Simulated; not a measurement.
## PtSe2 (1T monolayer): the HSE06 gap against the k mesh of the hybrid

How far can the k mesh of the hybrid be lowered for the gap of PtSe2 (1T monolayer)?

Calculated with the unnamed code; DFT, HSE06, plane waves, PAW.

## 1. The structure

The cell holds 3 atoms: 1 Pt and 2 Se. Its edges and angles: a = 3.750 Å, b = 3.750 Å, c = 30.062 Å, α = 90.0°, β = 90.0°, γ = 120.0°. Vacuum lies along c.

The structure was relaxed with PBE. The runs that relaxed it are not among those shown. Spin-orbit coupling is left out unless a step names it. The default PAW set here is soft_2. Its files were made with PBE. The Coulomb interaction is cut off across the vacuum.

## 2. k mesh of the hybrid: 3×3×1

Contents of input.yaml:

```yaml
crystal:
  lattice:
    - [3.7504539886, 0.0, 0.0]
    - [-1.8752269943, 3.2479884299, 0.0]
    - [0.0, 0.0, 30.0620632936]
  atoms:
    - { symbol: Pt, position: [0.0, 0.0, 0.2993806484] }
    - { symbol: Se, position: [0.3333333333, 0.6666666667, 0.3428075459] }
    - { symbol: Se, position: [0.6666666667, 0.3333333333, 0.2559537508] }
  periodic: [true, true, false]
kpoints:
  mp_grid: { grid: [3, 3, 1] }
  band_path:
    path:
      - [0.0, 0.0, 0.0]
      - [0.5, 0.0, 0.0]
      - [0.3333333333, 0.3333333333, 0.0]
      - [0.0333333333, 0.0333333333, 0.0]
      - [0.0, 0.25, 0.0]
      - [0.2, 0.0, 0.0]
    npoints: 1
hamiltonian:
  xc: hse06
scf:
  occupations: { method: fixed }
  n_extra_bands: 5
output:
  eigenvalues: true
  write_density: true
  write_potential: true
  elf: true
  volumetric_format: npy
```

Started as:

```
> dft run input.yaml --threads 3 --pin off --max-ram 92160MiB --backend cuda --events-out ev --progress --plain --runs-dir out --devices 1 --max-vram 13GiB  # rebuilt from the run's record
```

Numbers of over 12 decimals in the logs are rounded to 6 here.

The log of the run:

```text
scf.n_extra_bands = 5 over 25 filled bands (N_el = 50.0): the run solves 30 bands
exact exchange: scf.exx.singularity resolves to wigner_seitz, which cuts the screened interaction at the faces of the exchange supercell's Wigner-Seitz cell, so that each pair interacts once, at the shortest of its separations (the periodic images that this leaves out come, for a point-like exchange hole, to about 0.002 eV on a filled level). The cut falls within the interaction's reach, and what an exchange supercel [...]
GPUs: using 1 of 1 available (devices: 1).
Engine: dft, x86_64-unknown-linux-gnu
Pseudopotentials: kind: paw
Pseudopotential: Pt, paw, valence charge 18, recommended cutoff 420 eV (normal), Pt.paw
Pseudopotential: Se, paw, valence charge 16, recommended cutoff 420 eV (normal), Se.paw
Functional definition: HSE06
  parameter a = 0.25
  parameter omega = 0.11/bohr
  exchange = pbe_x - a*pbe_x_sr(omega) + a*exact_x_sr(omega)
  correlation = pbe_c
davidson cushion auto → on  (no smearing: the cushion is to keep the highest requested band from converging to the state above it; pin scf.eigensolver.cushion to override)
device memory: the entry about to start is reckoned to put 3.2 GiB on a device that reports 45.5 GiB free (of which the cap on the GPU budget leaves the run 13.0 GiB)
GPU FFT provider: cuFFT
GPU libraries: cuBLAS 13.8.2, cuFFT 12.4.0, cuSOLVER 12.3.4
Crystal: 3 atoms, lattice volume = 366.199 Å³
Basis set: ecut = 420 eV, 7157 PW (Γ)
Bands: 30, of which v1, the nominal top of the filled ones, is band 25 counted from 1 (24 counted from 0)
Symmetry: 12 space group operations
Space group: P-3m1 (ITA 164), of the structure as read, at distance tolerance 7.2e-5 Å
k-points: 3 of 9
Non-local potential: Pt, projectors of the file, l = 0: 3, l = 1: 2, l = 2: 2, l = 3: 1
Non-local potential: Se, projectors of the file, l = 0: 2, l = 1: 2, l = 2: 3, l = 3: 1
PAW form: soft (Blöchl's): semilocal exchange-correlation on the pseudo side does not see the compensation charge
PAW frozen core: Pt, regenerated for the run's functional, and the local potential with it (the file was generated under x = pbe(κ = 0.804, μ = 0.219515), c = pbe(β = 0.066725))
PAW frozen core: Se, regenerated for the run's functional, and the local potential with it (the file was generated under x = pbe(κ = 0.804, μ = 0.219515), c = pbe(β = 0.066725))
PAW one-centre angular grid: Pt, 590 points (default); XC on 64 Gauss nodes
PAW one-centre angular grid: Se, 590 points (default); XC on 64 Gauss nodes
Initial density: superposition of atomic densities (neutral atoms: chi_scale 0, normalization atom), corrected by the library's trained network
Initial wavefunctions: pseudopotential atomic-orbital guess
GPU buffer pool allocated for 157464 grid points (all kernels)
GPU transforms: local potential and band sums: pruned to the plane-wave sphere, on 25×25×216
Functional: x = pbe(κ = 0.804, μ = 0.219515), c = pbe(β = 0.066725), warm-up for x = pbe(κ = 0.804, μ = 0.219515) + 0.25 (exact − pbe) at short range (hse, ω = 0.207870 Å⁻¹), c = pbe(β = 0.066725); HSE06 as pw.x's `hse` composes it (authors' and Libxc's form: `xc: wpbeh`)
SCF iter   1: F=—  HF=-23462.462733 eV  |F-HF|=—  |Δ(HF+E_count)|=         —  Δρ=1.91e-3  dr2=1.47e-2  ethr=1.77e-3  ⟨swp⟩=16.3  Hψ=453  notcnv=2
preconditioner: auto → none  [insulator: Δε(μ)=1.827 eV  Ē_g=9.278 eV  n_scr=36 (ndim 8)  ℏωp=9.1 eV  f_vac=0.793]
SCF iter   2: F=—  HF=-23462.464887 eV  |F-HF|=—  |Δ(HF+E_count)|=   2.15e-3  Δρ=1.74e-3  dr2=2.34e-2  ethr=2.94e-5  ⟨swp⟩=6.7  Hψ=288  notcnv=0  defer=1
SCF iter   3: F=—  HF=-23462.461288 eV  |F-HF|=—  |Δ(HF+E_count)|=   3.60e-3  Δρ=6.01e-4  dr2=2.12e-3  ethr=2.94e-5  ⟨swp⟩=4.0  Hψ=244  notcnv=0
iter 4 solved again at ethr=1.81e-7 eV; its pass at ethr=4.25e-6 eV (dr2=9.07e-5 eV) is discarded
[...]
SCF iter   5: F=—  HF=-23467.672085 eV  |F-HF|=—  |Δ(HF+E_count)|=   1.37e-2  Δρ=5.39e-4  dr2=3.95e-4  ethr=2.82e-7  ⟨swp⟩=6.0  Hψ=378  notcnv=0  defer=3
SCF iter   6: F=—  HF=-23467.671970 eV  |F-HF|=—  |Δ(HF+E_count)|=   1.15e-4  Δρ=1.14e-4  dr2=7.10e-5  ethr=2.82e-7  ⟨swp⟩=3.0  Hψ=265  notcnv=0
SCF iter   7: F=—  HF=-23467.672354 eV  |F-HF|=—  |Δ(HF+E_count)|=   3.84e-4  Δρ=1.14e-4  dr2=2.39e-5  ethr=2.31e-8  ⟨swp⟩=5.7  Hψ=343  notcnv=0
SCF iter   8: F=-23467.672348 eV  HF=-23467.672348 eV  |F-HF|=5.07e-8  |Δ(HF+E_count)|=   5.92e-6  Δρ=6.65e-6  dr2=2.54e-6  ethr=2.31e-8  ⟨swp⟩=3.0  Hψ=231  notcnv=0
SCF 2 stopped early in 8 iterations: F = -23467.672348 eV  dr2 = 2.54e-6
hybrid outer 1: dexx = +1.697e-2 eV, tail = 1.61e-4 eV
GPU FFT provider: cuFFT
GPU libraries: cuBLAS 13.8.2, cuFFT 12.4.0, cuSOLVER 12.3.4
GPU buffer pool allocated for 157464 grid points (all kernels)
GPU transforms: local potential and band sums: pruned to the plane-wave sphere, on 25×25×216
Exchange kernel: α = 0.2500, screened, ω = 0.2079 Å⁻¹, Wigner–Seitz truncation, v(0) = 969.9451 eV·Å³, q-mesh 3×3×1, nearest image of the exchange supercell L = 11.25 Å, pair-density grid 24×24×216, without the augmentation charges, whose exchange is taken in its separable form by FFT convolution over the k-point mesh (the finest that the files' search goes to), smooth part of the exact exchange by density-matrix convolution in up to 2.50 GiB of GPU memory as planned if the GPU has room (build and FFT work areas not counted)
Frozen-core exchange: fock
SCF iter   1: F=—  HF=-23467.672809 eV  |F-HF|=—  |Δ(HF+E_count)|=         —  Δρ=4.83e-5  dr2=3.92e-6  ethr=1.61e-6  ⟨swp⟩=3.3  Hψ=204  notcnv=0
preconditioner: auto → none  [insulator: Δε(μ)=2.413 eV  Ē_g=10.633 eV  n_scr=36 (ndim 8)  ℏωp=9.1 eV  f_vac=0.794]
SCF iter   2: F=—  HF=-23467.672812 eV  |F-HF|=—  |Δ(HF+E_count)|=   2.86e-6  Δρ=1.48e-5  dr2=6.73e-7  ethr=7.15e-9  ⟨swp⟩=4.7  Hψ=341  notcnv=0
SCF iter   3: F=—  HF=-23467.672814 eV  |F-HF|=—  |Δ(HF+E_count)|=   1.82e-6  Δρ=7.16e-6  dr2=1.90e-7  ethr=7.36e-10  ⟨swp⟩=5.0  Hψ=293  notcnv=0
SCF iter   4: F=-23467.672814 eV  HF=-23467.672814 eV  |F-HF|=3.67e-8  |Δ(HF+E_count)|=   3.73e-8  Δρ=2.49e-6  dr2=5.12e-8  ethr=3.07e-10  ⟨swp⟩=3.3  Hψ=227  notcnv=0
SCF 3 converged in 4 iterations: F = -23467.672814 eV  dr2 = 5.12e-8
hybrid outer 2: dexx = +2.873e-6 eV, tail = 2.47e-7 eV, Δε = 4.25e-3 eV (about 2.66e-4 eV left of the loop's levels)
device memory: the entry about to start is reckoned to put 1.3 GiB on a device that reports 57.4 GiB free (of which the cap on the GPU budget leaves the run 13.0 GiB)
NSCF: frozen V_eff on 6 k-points
WARN: The output density's exchange-correlation potential varies sharply where the density is thin. Do not read a vacuum level from v_tot or v_xc, or from such a field of the output density. On a cell that repeats whose density bears no net charge and no dipole along the vacuum's axis use v_es (v_loc + v_h of the components); under efield.dipole_correction with no amplitude use v_es + v_field, which holds any externa [...]
hybrid SCF converged: 2 outer / 12 inner (+4 warm-up), last move |dexx| = 2.87e-6 eV, tail = 2.47e-7 eV
Stability not checked: this state was not tested for a lower state beside it, because the functional holds exact exchange (a hybrid, or Hartree-Fock), whose exchange loop this test does not read (fock_operator; see scf.lower_state_search)
Free energy (F): -23467.672815 eV
Frozen-core exchange: fock
Harris-Foulkes:  -23467.672815 eV  (|F-HF|=3.67e-8)
Internal energy: -23467.672815 eV  (E = F + TS)
E sigma→0 (E₀):  -23467.672815 eV
Fermi energy:    -6.099007 eV
--- Per-component energies (eV) ---
  E_band       = -1983.799672
  E_kinetic    = 869.472632
  E_local      = -121788.848925  (includes V_loc(G=0)·N_el)
  E_nonlocal   = -990.618923
  E_hartree    = 60208.414646
  E_xc         = -374.715513
  E_vxc        = -395.324902  (∫ρ·V_xc dr)
  E_exx        = -200.011457  (= α·E_x^exact, valence–valence)
  E_paw        = -13172.883792  (= ΣΔE_a)
  E_vpaw       = 304.698794  (= ΣTr[D̂ρ^β])
  E_aug_tail   = -0.001012  (compensation charges beyond the density's cutoff)
  E_ewald      = 51985.689281
  E_core_change = -4.169753  (= ΣΔE_core)
  E_smearing   = -0.000000  (= −TS)
  E_closure    = 0.000000  (closes the sum)
  Σ components = -23467.672815   (vs F -23467.672815, Δ=-1.46e-11)
--- Band table (eV) ---
  k-point 0: bands = [... 21 lower, -7.7201, -6.6108, -6.0990, -6.0990, -2.4877, -2.4877, -0.8462, -0.2864, ... 1 higher]
  k-point 1: bands = [... 21 lower, -8.8557, -7.7610, -7.1764, -6.7682, -3.6860, -2.8115, -0.2421, 1.1174, ... 1 higher]
  k-point 2: bands = [... 21 lower, -9.3958, -8.4558, -7.4984, -7.4984, -3.6288, -3.6288, 1.0271, 2.8912, ... 1 higher]
  the weakly bound empty levels are not read free of the cell's end (exact_exchange)
```

Wall time 24 s (1 × NVIDIA H100 80GB HBM3 (shared by 6 runs) with 3 threads of AMD EPYC 7R13 (Zen 3), shared host); peak memory 1.5 GiB; 23 s of CPU time.

In the SCF lines HF is the Harris–Foulkes energy and dr2 the Hartree energy of the density residual, in eV; the loop may stop once dr2 is under the threshold and the program's other checks hold. Hψ counts applications of the Hamiltonian.

This step gave:

```yaml
gap: 1.981 eV
valence_top_at: Γ
conduction_bottom_at: k = (0.000, 0.250, 0.000)
least_direct_gap: 2.099 eV
exact_exchange_fraction: 0.25
```

The gap is indirect, with the least direct gap 0.12 eV higher.

## 3. k mesh of the hybrid: 6×6×1

input.yaml: that of step 2 with these lines changed.

```diff
@@ -11,3 +11,3 @@
 kpoints:
-  mp_grid: { grid: [3, 3, 1] }
+  mp_grid: { grid: [6, 6, 1] }
   band_path:
```

The log of the run:

```text
[...]
GPUs: using 1 of 1 available (devices: 1).
[...]
GPU FFT provider: cuFFT
GPU libraries: cuBLAS 13.8.2, cuFFT 12.4.0, cuSOLVER 12.3.4
Crystal: 3 atoms, lattice volume = 366.199 Å³
Basis set: ecut = 420 eV, 7157 PW (Γ)
Bands: 30, of which v1, the nominal top of the filled ones, is band 25 counted from 1 (24 counted from 0)
[... 1 set-up line as in the run before ...]
[...]
k-points: 7 of 36
[...]
k-point 0: bands = [... 21 lower, -7.8821, -6.7542, -6.2116, -6.2116, -2.5976, -2.5976, -0.9154, -0.3249, ... 1 higher]
  k-point 1: bands = [... 21 lower, -8.5828, -6.6305, -6.3829, -6.3521, -3.9827, -2.8969, -0.1854, 0.0643, ... 1 higher]
  k-point 2: bands = [... 21 lower, -9.0098, -7.8916, -7.2980, -6.8913, -3.8256, -2.9264, -0.3591, 1.0516, ... 1 higher]
  k-point 6: bands = [... 21 lower, -9.5613, -8.5836, -7.6342, -7.6342, -3.7554, -3.7554, 0.9104, 2.8110, ... 1 higher]
  the weakly bound empty levels are not read free of the cell's end (exact_exchange)
[key lines of the parts left out:]
Free energy (F): -23467.576126 eV
Fermi energy:    -6.211614 eV
```

Elapsed: 24 s, on 1 × NVIDIA H100 80GB HBM3 (shared by 6 runs) with 3 threads; peak memory 1.8 GiB.

This step gave:

| Item | Value |
| --- | --- |
| gap | 1.968 eV |
| valence top at | Γ |
| conduction bottom at | k = (0.000, 0.250, 0.000) |
| least direct gap | 2.127 eV |

The gap is 1.968 eV, −0.012 eV from the run before at this level.

## 4. The series

Differences are against the last row; a negative gap means that bands overlap, and a run with a band path holds that path's time. Times are wall times on 1 × NVIDIA H100 80GB HBM3 (shared by 6 runs) with 3 threads of AMD EPYC 7R13 (Zen 3), shared host, good to a factor of about two.

```tsv
k mesh of the hybrid	gap (eV)	direct gap (eV)	gap error (eV)	energy error (meV/atom)	irreducible k	time
3×3×1	1.981	2.099	+0.012	−32.2	3	24 s
6×6×1	1.968	2.127	+0.000	+0.0	7	24 s
```

## 5. What came out

- 3×3×1: 1.981 eV
- 6×6×1: 1.968 eV

In words: The gap holds to 0.02 eV from 3×3×1 on, the cheapest setting tried. At 3×3×1 the gap is off by +0.012 eV and the energy by −32 meV/atom. The gap is read over the mesh and added points near the edges, so meshes differ mainly through the density and, for a hybrid, the exchange operator. The runs have no spin polarisation. For a closed low-spin shell that is the natural state; where a d or f shell is open it is a constraint, and the gap is then not the crystal's own.

[Paths, hosts, dates, memory and timing lines, banners, echoed tables and standing remarks are left out of the program output.]

[Logs are printed without paths, hosts, clocks, repeated set-up lines and the standing remarks that a program may print on its own settings, such as how far it seeks lower states.]

[Runs of the session that timed out or met a known fault of the program may be left out.]

[Cells called generated may have been cut or substituted from an entry of the Crystallography Open Database or the Materials Project.]

[Hosts, paths, dates, database ids (printed as entryN), source tags and the programs' standing remarks are cut or masked in the printed files.]
